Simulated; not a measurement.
# Sr on Mo(110): change of the work function, part 2 of 5

How does Sr on the longbridge site change the work function of Mo(110) as the layer fills?

Plane-wave DFT, LDA, built-in PAW (the session's first sound run).

So far, work function, upper face (eV): step 2 (the clean slab) 4.85.

### Step 3. Adsorbate added, coverage 0.25 ML

System of this step: Sr/Mo(110). The cell holds 17 atoms: 16 Mo and 1 Sr. Its edges and angles: a = 5.456 Å, b = 5.456 Å, c = 27.792 Å, α = 90.0°, β = 90.0°, γ = 70.5°. Vacuum lies along c.

The clean slab as it ended is repeated in the plane and the adsorbate is set on one face; the cell's size fixes the coverage, and the k-mesh shrinks with it to keep the sampling density about even. Adsorbate and upper layers relax, since the dipole depends on the height.

input.yaml reads:

```yaml
crystal:
  lattice:
    - [4.4547727214, -3.15, 0.0]
    - [4.4547727214, 3.15, 0.0]
    - [0.0, 0.0, 27.791716415]
  atoms:
    - { symbol: Mo, position: [0.0, 0.0, 0.3238375013] }
    - { symbol: Mo, position: [0.25, 0.25, 0.4039831939] }
    - { symbol: Mo, position: [0.0, 0.0, 0.4824593831] }
    - { symbol: Mo, position: [0.25, 0.25, 0.5571066486] }
    - { symbol: Mo, position: [0.0, 0.5, 0.3238375013] }
    - { symbol: Mo, position: [0.25, 0.75, 0.4039831939] }
    - { symbol: Mo, position: [0.0, 0.5, 0.4824593831] }
    - { symbol: Mo, position: [0.25, 0.75, 0.5571066486] }
    - { symbol: Mo, position: [0.5, 0.0, 0.3238375013] }
    - { symbol: Mo, position: [0.75, 0.25, 0.4039831939] }
    - { symbol: Mo, position: [0.5, 0.0, 0.4824593831] }
    - { symbol: Mo, position: [0.75, 0.25, 0.5571066486] }
    - { symbol: Mo, position: [0.5, 0.5, 0.3238375013] }
    - { symbol: Mo, position: [0.75, 0.75, 0.4039831939] }
    - { symbol: Mo, position: [0.5, 0.5, 0.4824593831] }
    - { symbol: Mo, position: [0.75, 0.75, 0.5571066486] }
    - { symbol: Sr, position: [0.0, 0.0, 0.6761624987] }
kpoints:
  mp_grid: { grid: [6, 6, 1] }
hamiltonian:
  xc: lda
scf:
  occupations: { method: fermi_dirac, width: 0.1 }
  convergence: { dr2_threshold: 1.0e-08 }
efield:
  axis: 3
  dipole_correction: true
  ramp_position: 0.97
  ramp_width: 0.06
relax:
  f_tol: 0.02
  max_steps: 60
  constraints: [{ sites: [0, 1, 4, 5, 8, 9, 12, 13] }]
output:
  bader: true
  dos: { projected: true, e_range: [-8, 4] }
  write_potential: true
  write_density: true
  volumetric_format: npy
  elf: true
```

Command:

```
$ dft run input.yaml --threads 4 --pin off --max-ram 6144MiB --backend cpu --events-out ev --progress --plain --runs-dir out
```

Numbers of over 12 decimals in the logs are rounded to 6 here.

Output:

```text
[...]
Crystal: 17 atoms, lattice volume = 779.976 Å³
Basis set: ecut = 420 eV, 15253 PW (Γ)
Bands: 141, of which v1, the nominal top of the filled ones, is band 117 counted from 1 (116 counted from 0)
Symmetry: 4 space group operations
[...]
k-points: 13 of 36
[...]
SCF iter   1: F=—  HF=-80919.814009 eV  |F-HF|=—  |Δ(HF+E_count)|=         —  Δρ=9.33e-3  dr2=3.32e1  ethr=1.77e-3  p=0.570 e·Å  D=1.32e-1 V/Å  ΔV_dip=-3.67 eV  dr2_dipole=2.63e1  V_vac-E_F(+/−)=1.68/5.35 eV  ⟨swp⟩=13.5  Hψ=11389  notcnv=0
[...]
SCF iter  11: F=-80919.177712 eV  HF=-80919.177712 eV  |F-HF|=5.18e-9  |Δ(HF+E_count)|=   3.13e-9  Δρ=7.55e-7  dr2=8.88e-9  ethr=4.27e-12  p=0.337 e·Å  D=7.82e-2 V/Å  ΔV_dip=-2.17 eV  dr2_dipole=4.74e-11  V_vac-E_F(+/−)=2.80/4.97 eV  ⟨swp⟩=13.8  Hψ=16098  notcnv=0
SCF 1 converged in 11 iterations: F = -80919.177712 eV  dr2 = 8.88e-9
[...]
relax step   1: F+E_penalty+E_count = -80919.17771232 eV  Δ(F+E_penalty+E_count) = +0.000e0 eV  max|allowed force component| = 1.269e0 eV/Å  Δτ_max = 0.0000 Å  (11 SCF iters, accepted)
[...]
SCF iter   1: F=—  HF=-80919.475879 eV  |F-HF|=—  |Δ(HF+E_count)|=         —  Δρ=2.94e-3  dr2=4.34e-1  ethr=1.11e-4  p=0.337 e·Å  D=7.82e-2 V/Å  ΔV_dip=-2.17 eV  dr2_dipole=4.98e-2  V_vac-E_F(+/−)=2.81/4.99 eV  ⟨swp⟩=2.5  Hψ=7123  notcnv=0
[...]
eigensolver tolerance schedule calibrated: the retry pair's looser diagonalisation under-reported the residual by θ = 0.40 (0.28/decade); ethr = c·dr2/N_el runs at the constant in force after the calibration composes with the one it found (an armed cap, an earlier calibration), c = 1.3e-2
[...]
SCF iter   2: F=—  HF=-80919.451816 eV  |F-HF|=—  |Δ(HF+E_count)|=   2.41e-2  Δρ=1.25e-3  dr2=3.90e-2  ethr=2.41e-5  p=0.355 e·Å  D=8.23e-2 V/Å  ΔV_dip=-2.29 eV  dr2_dipole=1.44e-3  V_vac-E_F(+/−)=2.68/4.97 eV  ⟨swp⟩=3.0  Hψ=3835  notcnv=0
[...]
SCF iter  10: F=-80919.447664 eV  HF=-80919.447664 eV  |F-HF|=2.91e-10  |Δ(HF+E_count)|=   3.03e-9  Δρ=3.82e-7  dr2=2.12e-9  ethr=1.00e-12  p=0.360 e·Å  D=8.35e-2 V/Å  ΔV_dip=-2.32 eV  dr2_dipole=1.43e-10  V_vac-E_F(+/−)=2.64/4.96 eV  ⟨swp⟩=13.3  Hψ=14693  notcnv=0
SCF 2 converged in 10 iterations: F = -80919.447664 eV  dr2 = 2.12e-9
relax step   2: F+E_penalty+E_count = -80919.44766442 eV  Δ(F+E_penalty+E_count) = -2.700e-1 eV  max|allowed force component| = 1.182e0 eV/Å  Δτ_max = 0.1946 Å  (10 SCF iters, accepted)
SCF iter   1: F=—  HF=-80919.699866 eV  |F-HF|=—  |Δ(HF+E_count)|=         —  Δρ=3.44e-3  dr2=7.41e-1  ethr=1.82e-3  p=0.360 e·Å  D=8.35e-2 V/Å  ΔV_dip=-2.32 eV  dr2_dipole=7.65e-2  V_vac-E_F(+/−)=2.67/4.99 eV  ⟨swp⟩=6.9  Hψ=4499  notcnv=0
[...]
SCF iter  11: F=-80919.669262 eV  HF=-80919.669262 eV  |F-HF|=7.42e-10  |Δ(HF+E_count)|=  7.28e-11  Δρ=3.69e-7  dr2=2.72e-9  ethr=4.27e-12  p=0.387 e·Å  D=8.97e-2 V/Å  ΔV_dip=-2.49 eV  dr2_dipole=1.31e-10  V_vac-E_F(+/−)=2.46/4.95 eV  ⟨swp⟩=12.2  Hψ=14138  notcnv=0
SCF 3 converged in 11 iterations: F = -80919.669262 eV  dr2 = 2.72e-9
[...]
relax step   3: F+E_penalty+E_count = -80919.66926191 eV  Δ(F+E_penalty+E_count) = -2.216e-1 eV  max|allowed force component| = 8.249e-1 eV/Å  Δτ_max = 0.1950 Å  (11 SCF iters, accepted)
[...]
relax step   4: F+E_penalty+E_count = -80919.78221003 eV  Δ(F+E_penalty+E_count) = -1.129e-1 eV  max|allowed force component| = 2.286e-1 eV/Å  Δτ_max = 0.1950 Å  (10 SCF iters, accepted)
[...]
relax step   5: F+E_penalty+E_count = -80919.79258752 eV  Δ(F+E_penalty+E_count) = -1.038e-2 eV  max|allowed force component| = 1.009e-1 eV/Å  Δτ_max = 0.1043 Å  (9 SCF iters, accepted)
[...]
relax step   6: F+E_penalty+E_count = -80919.79473540 eV  Δ(F+E_penalty+E_count) = -2.148e-3 eV  max|allowed force component| = 2.360e-2 eV/Å  Δτ_max = 0.0234 Å  (8 SCF iters, accepted)
SCF iter   1: F=—  HF=-80919.793915 eV  |F-HF|=—  |Δ(HF+E_count)|=         —  Δρ=1.33e-4  dr2=3.67e-4  ethr=8.38e-7  p=0.412 e·Å  D=9.56e-2 V/Å  ΔV_dip=-2.66 eV  dr2_dipole=1.54e-6  V_vac-E_F(+/−)=2.29/4.95 eV  ⟨swp⟩=2.7  Hψ=2979  notcnv=0
[...]
SCF iter   7: F=-80919.794797 eV  HF=-80919.794797 eV  |F-HF|=4.23e-9  |Δ(HF+E_count)|=  6.11e-10  Δρ=4.21e-7  dr2=3.98e-9  ethr=4.27e-12  p=0.412 e·Å  D=9.57e-2 V/Å  ΔV_dip=-2.66 eV  dr2_dipole=1.32e-9  V_vac-E_F(+/−)=2.29/4.95 eV  ⟨swp⟩=11.5  Hψ=14172  notcnv=0
SCF 7 converged in 7 iterations: F = -80919.794797 eV  dr2 = 3.98e-9
relax step   7: F+E_penalty+E_count = -80919.79479742 eV  Δ(F+E_penalty+E_count) = -6.202e-5 eV  max|allowed force component| = 8.140e-3 eV/Å  Δτ_max = 0.0025 Å  (7 SCF iters, accepted)
NSCF: frozen V_eff on 13 k-points
[...]
SCF converged after 7 iterations
Free energy (F): -80919.794797 eV
[...]
Internal energy: -80919.302379 eV  (E = F + TS)
E sigma→0 (E₀):  -80919.548588 eV
Entropy (-TS):   -0.492418 eV (-28.966 meV/atom)
Fermi energy:    4.876416 eV
Dipole field:    D = 0.095700 V/Å  (p = 0.412506 e·Å, saw-weighted, corrected)
Work function:   Φ+ = 2.2887 eV   Φ− = 4.9484 eV
[...]
--- Forces (eV/Å), atoms counted from 1 ---
  atom   1  Mo     0.00000000     0.00000000     1.01583276
  atom   2  Mo     0.02227528     0.00000000    -0.92147502
  atom   3  Mo     0.00000000     0.00000000     0.00814045
  atom   4  Mo     0.00263831     0.00000000    -0.00084903
  atom   5  Mo     0.00000000     0.00000000     0.95423018
  atom   6  Mo     0.00000000     0.01179377    -1.03686819
  atom   7  Mo     0.00000000     0.00000000     0.00104373
  atom   8  Mo     0.00000000    -0.00152114    -0.00337604
  atom   9  Mo     0.00000000    -0.00000000     0.95423018
  atom  10  Mo     0.00000000    -0.01179377    -1.03686819
  atom  11  Mo     0.00000000    -0.00000000     0.00104373
  atom  12  Mo     0.00000000     0.00152114    -0.00337604
  atom  13  Mo     0.00000000     0.00000000     0.99094238
  atom  14  Mo    -0.02227528     0.00000000    -0.92147502
  atom  15  Mo     0.00000000     0.00000000     0.00111190
  atom  16  Mo    -0.00263831     0.00000000    -0.00084903
  atom  17  Sr     0.00000000     0.00000000    -0.00095179
  max |Σ_I F_I| component: 4.87e-4 eV/Å
--- Band table (eV; the first three rows and the last of 13) ---
  k-point 0: bands = [... 113 lower, 5.2804, 5.5443, 5.5697, 5.6009, 5.7928, 5.8470, 5.8918, 6.0176, ... 20 higher]
  k-point 1: bands = [... 113 lower, 5.1596, 5.2408, 5.4052, 5.4620, 5.5027, 5.7177, 5.7282, 5.7840, ... 20 higher]
  k-point 2: bands = [... 113 lower, 4.4101, 4.5126, 4.6708, 4.7606, 5.1072, 5.3349, 5.3717, 5.4647, ... 20 higher]
  k-point 12: bands = [... 113 lower, 4.0799, 4.0800, 4.0806, 4.1702, 4.1770, 4.3509, 4.3923, 4.7646, ... 20 higher]
--- Relaxed structure (7 steps of the walk, 7 accepted, 0 SCFs on fresh bases) ---
  F+E_penalty+E_count = -80919.79479742 eV   max|allowed force component| = 8.140e-3 eV/Å
  atoms:
    - { symbol: Mo, position: [0.0, 0.0, 0.3238375013] }
    - { symbol: Mo, position: [0.25, 0.25, 0.403983] }
    - { symbol: Mo, position: [0.0, 0.0, 0.482119] }
    - { symbol: Mo, position: [0.247506, 0.247506, 0.558896] }
    - { symbol: Mo, position: [0.0, 0.5, 0.3238375013] }
    - { symbol: Mo, position: [0.25, 0.75, 0.403983] }
    - { symbol: Mo, position: [0.0, 0.5, 0.482050] }
    - { symbol: Mo, position: [0.253685, 0.746315, 0.557084] }
    - { symbol: Mo, position: [0.5, 0.0, 0.3238375013] }
    - { symbol: Mo, position: [0.75, 0.25, 0.403983] }
    - { symbol: Mo, position: [0.5, 0.0, 0.482050] }
    - { symbol: Mo, position: [0.746315, 0.253685, 0.557084] }
    - { symbol: Mo, position: [0.5, 0.5, 0.3238375013] }
    - { symbol: Mo, position: [0.75, 0.75, 0.403983] }
    - { symbol: Mo, position: [0.5, 0.5, 0.482220] }
    - { symbol: Mo, position: [0.752494, 0.752494, 0.558896] }
    - { symbol: Sr, position: [0.0, 0.0, 0.652304] }
--- Bader charges: 17 sites ---
  site symbol  charge [e]  shift [e]
     0     Mo     -0.0460     0.0000
     1     Mo      0.0440     0.0000
     2     Mo      0.0505     0.0000
     3     Mo     -0.2273     0.0000
     4     Mo     -0.0499     0.0000
     5     Mo      0.0432     0.0000
     6     Mo      0.0458     0.0000
     7     Mo     -0.2973     0.0000
     8     Mo     -0.0499     0.0000
     9     Mo      0.0432     0.0000
    10     Mo      0.0458     0.0000
    11     Mo     -0.2974     0.0000
    12     Mo     -0.0496     0.0000
    13     Mo      0.0441     0.0000
    14     Mo      0.0511     0.0000
    15     Mo     -0.2274     0.0000
    16     Sr      0.8772     0.0000
  estimated error of the sums over rays = 9.7e-4 e
```

The job ended after 5.6 min (4 threads of Arm Neoverse V2, shared host; peak memory 2.9 GiB; 22 min of CPU time).

Step by step:

| step | energy less that of the first step (eV) | largest force component (eV/Å) |
| --- | --- | --- |
| 1 | 0.0000 | 1.2695 |
| 2 | -0.2700 | 1.1818 |
| 3 | -0.4915 | 0.8249 |
| 4 | -0.6045 | 0.2286 |
| 5 | -0.6149 | 0.1009 |
| 6 | -0.6170 | 0.0236 |
| 7 | -0.6171 | 0.0081 |

Forces are held to the 4 operations that the run works with; a distortion that breaks them can't arise in this run.

The atoms that moved most (Å):

| atom | dx | dy | dz | length |
| --- | --- | --- | --- | --- |
| Sr17 | 0.000 | 0.000 | -0.663 | 0.663 |
| Mo4 | -0.022 | 0.000 | 0.050 | 0.054 |
| Mo16 | 0.022 | 0.000 | 0.050 | 0.054 |
| Mo12 | 0.000 | 0.023 | -0.001 | 0.023 |
| Mo8 | 0.000 | -0.023 | -0.001 | 0.023 |
| Mo7 | 0.000 | 0.000 | -0.011 | 0.011 |
| Mo11 | 0.000 | 0.000 | -0.011 | 0.011 |
| Mo3 | 0.000 | 0.000 | -0.009 | 0.009 |

The relaxed structure:

```
Mo Sr
1.0
     4.45477   -3.15000    0.00000
     4.45477    3.15000    0.00000
     0.00000    0.00000   27.79172
Mo Sr
16 1
Direct
  0.00000 0.00000 0.32384
  0.25000 0.25000 0.40398
  0.00000 0.00000 0.48212
  0.24751 0.24751 0.55890
  0.00000 0.50000 0.32384
  0.25000 0.75000 0.40398
  0.00000 0.50000 0.48205
  0.25369 0.74631 0.55708
  0.50000 0.00000 0.32384
  0.75000 0.25000 0.40398
  0.50000 0.00000 0.48205
  0.74631 0.25369 0.55708
  0.50000 0.50000 0.32384
  0.75000 0.75000 0.40398
  0.50000 0.50000 0.48222
  0.75249 0.75249 0.55890
  0.00000 0.00000 0.65230
```

This step gave:

```
energy at zero smearing        : -80919.5486 eV
work function, upper face      : 2.289 eV
work function, lower face      : 4.948 eV
dipole along the normal        : 0.4125 e·Å
step between the vacuum levels : -2.660 eV
```

Running mean over 2.227 Å of the planar mean; the ramp of the sawtooth is left out. The electron's electrostatic potential energy less the Fermi level by z:

z (Å), electron's electrostatic potential energy less the Fermi level (eV) and a bar from the least value:
```
        4        4.9 ##############################
        5        4.9 ##############################
        6        4.8 ##############################
        7        3.5 ############################
        8       -5.8 #############
        9      -12.3 ##
       10      -12.5 ##
       11      -12.7 #
       12      -13.3 
       13      -13.1 #
       14      -13.6 
       15      -13.3 #
       16      -10.9 ####
       17       -3.1 #################
       18       -2.3 ##################
       19       -1.5 ####################
       20        1.5 ########################
       21        2.1 #########################
       22        2.3 ##########################
       23        2.3 ##########################
       24        2.3 ##########################
```

The density of states has structure finer than the step of the table below, so its rows give means over 0.25 eV, whole bins alone (the curve runs from -8 to 1.29 eV). Peaks (eV: height): -3.760: 27.5, -3.220: 34.8, -3.040: 30.0, -2.770: 26.3, -2.500: 33.8, -2.290: 36.7, 1.020: 28.3.

Density of states against energy, zero at the Fermi level; means over each step:

| energy (eV) | density of states (states/eV a cell) |
| --- | --- |
| -7.00 | 0 |
| -6.75 | 0.444 |
| -6.50 | 0.883 |
| -6.25 | 0.943 |
| -6.00 | 1.03 |
| -5.75 | 1.12 |
| -5.50 | 2.18 |
| -5.25 | 3.76 |
| -5.00 | 13.2 |
| -4.75 | 15.2 |
| -4.50 | 17.1 |
| -4.25 | 15.9 |
| -4.00 | 17.2 |
| -3.75 | 25.3 |
| -3.50 | 18.3 |
| -3.25 | 21.9 |
| -3.00 | 23.7 |
| -2.75 | 20.6 |
| -2.50 | 20.8 |
| -2.25 | 22.8 |
| -2.00 | 19.2 |
| -1.75 | 23.0 |
| -1.50 | 22.9 |
| -1.25 | 19.6 |
| -1.00 | 16.5 |
| -0.75 | 12.1 |
| -0.50 | 15.3 |
| -0.25 | 13.7 |
| 0.00 | 15.0 |
| 0.25 | 18.6 |
| 0.50 | 19.6 |
| 0.75 | 22.0 |
| 1.00 | 26.0 |

Projected DOS per atom over height of the atomic layer and energy from the Fermi level. Layers: Mo4 Mo4 Mo4 Mo4 Sr from below.

Ten even steps from '_' (0.00 states/eV) to '@' (1.86 states/eV), each cell a mean:
```
##%%%%##::
##++++**::
##==--**::
++::::++::
**::::++::
##::--**..
@@++++%%..
%%++++%%::
%%**++%%..
####++**__
++@@@@**__
**####**__
++******__
::##%%--__
::**##::__
__::::____
__________
__________
__________
__________
__________
__________
```
Columns: height of the atomic layer (Å) from 9 to 18.1 (not evenly spaced); rows upwards: energy from the Fermi level (eV) from -7.96 to 1.25.

Electrostatic potential energy in the ca plane at fractional y = 0.000, with atoms of Mo and Sr within 0.2 Å of it. With pseudopotentials it is smooth inside the atoms' cores, unlike the true potential.

Ten even steps from '0' (-73 eV) to '9' (8 eV), each cell a mean:
```
00379999997200379999999710027899999999999999
34689999998533689999999852268999999999999999
77899999999877899999999987789999999999999999
99999999999999999999999999999999999999999999
77899999999877899999999999999999999999999999
33689999998533689999999999999999999999999999
00379999997200379999999999999999999999999999
00279999996100279999999999999999999999999999
11489999997311489999999999999999999999999999
56799999999766799999999999999999999999999999
88999999999988999999999999999999999999999999
88999999999988999999999998889999999999999999
56799999998756799999999875578999999999999999
11489999997311489999999730037999999999999999
00279999996100279999999600017899999999999999
```
Columns run along c (16.0 Å, from fractional 0.32 to 0.89 of the cell; values clipped at the 3rd and 97th percentile), rows up along a (5.5 Å). Atoms in or near the plane, at fractional coordinates: Mo at (0.32, 0.00), Mo at (0.48, 0.00), Mo at (0.32, 0.50), Mo at (0.48, 0.50), Sr at (0.65, 0.00).

Valence density in the ca plane at fractional y = 0.000, with atoms of Mo and Sr within 0.2 Å of it. It is the smooth field of the valence electrons, not physical close to the nuclei.

Ten even steps from '0' (0.0 e/Å³) to '9' (6.5 e/Å³), each cell a mean:
```
98410000001599510000000133331000000000000000
44100000000244200000000012210000000000000000
11000000000011000000000000000000000000000000
00000000000000000000000000000000000000000000
11000000000011000000000000000000000000000000
54100000000244200000000000000000000000000000
98410000001699510000000000000000000000000000
99510000001799610000000000000000000000000000
76300000001477300000000000000000000000000000
22100000000122100000000000000000000000000000
00000000000000000000000000000000000000000000
00000000000000000000000000000000000000000000
22100000000122100000000011110000000000000000
77300000001477310000000023320000000000000000
99510000001799610000000133331000000000000000
```
Columns run along c (16.0 Å, from fractional 0.32 to 0.89 of the cell), rows up along a (5.5 Å). Atoms in or near the plane, at fractional coordinates: Mo at (0.32, 0.00), Mo at (0.48, 0.00), Mo at (0.32, 0.50), Mo at (0.48, 0.50), Sr at (0.65, 0.00).

ELF in the ca plane at fractional y = 0.000, with atoms of Mo and Sr within 0.2 Å of it. It is the smooth field of the valence electrons, not physical close to the nuclei.

Ten even steps from '0' (0.00) to '9' (0.85), each cell a mean:
```
77734434434877733434432795598411344311000000
87434433432577424433442499996211343210000000
43334333443333334334453247763112333210000000
33344333454333344334455211210012322100000000
43334333443343334333455421000112221000000000
87434433432577524433445532111122110000000000
67734434434877733433444443222211100000000000
56744444434856843444444443322211100000000000
88634433433788633433444443211211110000000000
65334333442355334333455431001122211000000000
33344333454333344333455310000012221100000000
33344333454333344334454124531112332110000000
65334333442355334333452379985111343210000000
88634433433788633434442698898311344310000000
46744544434856843444432782299411344321000000
```
Columns run along c (16.0 Å, from fractional 0.32 to 0.89 of the cell), rows up along a (5.5 Å). Atoms in or near the plane, at fractional coordinates: Mo at (0.32, 0.00), Mo at (0.48, 0.00), Mo at (0.32, 0.50), Mo at (0.48, 0.50), Sr at (0.65, 0.00).

The relaxation took 7 steps and lowered the energy by 0.62 eV; the largest force on the free atoms ends at 0.0081 eV/Å.

By hand: a sheet of dipoles makes a step −p/(ε₀A) in the electron's potential. With e/ε₀ = 180.95 V·Å, p = 0.4125 e·Å and A = 28.07 Å², that is −180.95 × (0.4125) / 28.07 = -2.660 eV, and the two vacuum levels of the run differ by -2.660 eV.

The covered face has 2.29 eV, -2.56 eV against the clean one; the bare back face has moved by -0.06 eV, a measure of how thin the slab is.

(Part 2 of 5 ends here.)

[Logs are printed without paths, hosts, clocks, repeated set-up lines and the standing remarks that a program may print on its own settings, such as how far it seeks lower states.]

[Hosts, paths, dates, database ids (printed as entryN), source tags and the programs' standing remarks are cut or masked in the printed files.]

[Maps of the electrostatic potential energy from the program leave out the sawtooth potential of an applied field or a dipole correction, so their vacuum need not be flat; planar profiles and work functions include it.]
